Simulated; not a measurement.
# Random zinc-blende (Al, Ga, In)P solid solution (64 atoms), the geometry as built

Zinc-blende lattice (a = 5.594 Å, the mean of the end members), 2 x 2 x 2 cells, metal sites filled at random with 10 Al, 11 Ga, 11 In; not relaxed, displaced by a Gaussian of 0.02 Å.

This is the geometry as built. Method: Kohn-Sham DFT, HSE06, PAW (set soft_2), plane waves; cutoff 420 eV, Γ point, fixed occupations.

Cell vectors (Å):

```
11.188 0.000 0.000
0.000 11.188 0.000
0.000 0.000 11.188
```

Positions in Å, forces in eV/Å, q the Löwdin charge in e:

```csv
atom,x,y,z,q,fx,fy,fz
Ga1,0.030,0.010,11.181,0.13,-0.345,-0.132,0.107
P2,1.399,1.382,1.406,-0.29,-0.643,-0.639,0.897
Al3,11.175,2.798,2.788,0.44,-0.151,-0.019,0.069
P4,1.358,4.217,4.168,-0.33,-0.438,-1.336,-0.708
Al5,2.799,11.133,2.824,0.44,-0.129,0.303,-0.070
P6,4.197,1.363,4.180,-0.28,-0.343,-1.605,0.572
In7,2.817,2.811,11.167,0.35,-0.044,-0.473,0.180
P8,4.158,4.209,1.415,-0.32,1.589,0.628,-1.130
In9,11.159,11.177,5.595,0.35,0.402,0.397,-0.038
P10,1.404,1.411,6.984,-0.33,-1.387,0.629,1.179
Al11,11.170,2.835,8.383,0.44,0.470,-0.524,0.170
P12,1.412,4.197,9.792,-0.27,-0.498,0.209,-1.876
In13,2.810,11.172,8.364,0.35,-0.287,-0.059,0.331
P14,4.206,1.420,9.737,-0.20,1.817,-0.271,0.418
In15,2.782,2.808,5.622,0.35,0.004,-0.098,-0.932
P16,4.190,4.169,7.008,-0.13,0.944,1.593,0.704
In17,11.179,5.593,0.028,0.35,0.248,0.186,-0.143
P18,1.405,7.027,1.395,-0.35,-0.007,1.616,0.157
Al19,11.150,8.400,2.777,0.44,0.577,0.045,0.004
P20,1.386,9.780,4.214,-0.36,0.750,-1.047,-1.045
In21,2.808,5.596,2.798,0.35,-0.337,0.502,0.188
P22,4.190,6.994,4.231,-0.21,0.773,0.854,0.849
Al23,2.821,8.390,0.017,0.44,-0.348,0.178,-0.048
P24,4.181,9.782,1.422,-0.23,0.192,0.096,-0.247
In25,11.165,5.600,5.572,0.35,0.036,0.042,0.230
P26,1.389,6.992,7.018,-0.26,1.841,-0.304,-0.556
In27,11.176,8.371,8.370,0.35,-0.305,0.505,0.555
P28,1.387,9.779,9.818,-0.27,0.265,0.043,1.336
Ga29,2.778,5.599,8.390,0.14,0.197,-0.015,0.064
P30,4.168,7.021,9.779,-0.31,0.327,-0.310,0.050
Al31,2.766,8.403,5.607,0.44,0.205,-0.284,-0.101
P32,4.188,9.757,6.970,-0.28,1.019,-0.774,-0.708
Ga33,5.621,0.003,0.010,0.14,-0.254,-0.028,-0.223
P34,6.986,1.400,1.396,-0.26,-0.019,-1.818,0.203
In35,5.578,2.782,2.813,0.36,-0.082,0.083,-0.293
P36,6.963,4.200,4.197,-0.21,1.381,0.710,1.056
Al37,8.379,0.033,2.802,0.43,-0.009,-0.330,-0.027
P38,9.767,1.403,4.221,-0.28,-0.818,1.066,-1.276
In39,8.394,2.779,0.017,0.35,-0.126,0.243,0.143
P40,9.750,4.234,1.419,-0.34,0.218,-0.523,1.776
Ga41,5.609,11.187,5.646,0.13,0.041,-0.241,-0.626
P42,7.010,1.408,6.990,-0.07,-0.289,0.028,0.307
Ga43,5.561,2.831,8.371,0.13,0.531,-0.232,0.286
P44,7.001,4.182,9.807,-0.27,-1.994,0.175,-0.239
Ga45,8.412,0.023,8.386,0.13,-0.223,-0.018,0.131
P46,9.772,1.435,9.790,-0.21,1.428,-1.227,-1.059
Ga47,8.401,2.772,5.640,0.14,-0.163,0.249,-0.411
P48,9.808,4.155,7.003,-0.27,-0.160,-1.239,-0.218
Al49,5.600,5.589,11.186,0.44,-0.190,0.098,0.017
P50,6.974,7.015,1.392,-0.23,0.079,-0.296,0.152
Ga51,5.566,8.394,2.815,0.13,0.166,-0.100,-0.003
P52,7.001,9.767,4.164,-0.16,-0.046,0.281,0.437
Al53,8.391,5.573,2.814,0.44,-0.362,0.501,-0.015
P54,9.809,7.015,4.154,-0.29,-1.234,0.681,-0.536
Ga55,8.392,8.396,11.180,0.13,-0.123,0.121,0.173
P56,9.789,9.779,1.428,-0.24,-0.184,0.481,-0.381
Ga57,5.614,5.581,5.585,0.14,-0.147,0.277,0.299
P58,7.017,7.006,6.997,-0.21,-1.115,0.741,-0.900
Al59,5.585,8.398,8.392,0.44,0.059,-0.087,-0.147
P60,6.994,9.793,9.764,-0.16,0.052,0.082,0.143
In61,8.400,5.581,8.379,0.35,-0.031,0.068,0.324
P62,9.777,7.005,9.827,-0.25,-0.862,0.674,0.453
Ga63,8.403,8.377,5.601,0.13,-0.135,0.288,-0.275
P64,9.773,9.831,6.992,-0.19,-1.786,-0.647,0.274
```

Only the Γ point is sampled, in a cell whose shortest periodic width is 11 Å. The Löwdin charges lack the electrons that the projection spills, 0.026 e an atom on average.

The r.m.s. force component is 0.661 eV/Å; the longest force, 2.16 eV/Å, acts on P46.

Cost of the run (SCF and DOS, HSE06, Al10In11Ga11P32, 64 atoms, k-mesh 1×1×1, cutoff 420 eV): 5.4 min of wall time on 4 threads of Arm Neoverse V1, shared host.

[Logs are printed without paths, hosts, clocks, repeated set-up lines and the standing remarks that a program may print on its own settings, such as how far it seeks lower states.]

[Hosts, paths, dates, database ids (printed as entryN), source tags and the programs' standing remarks are cut or masked in the printed files.]
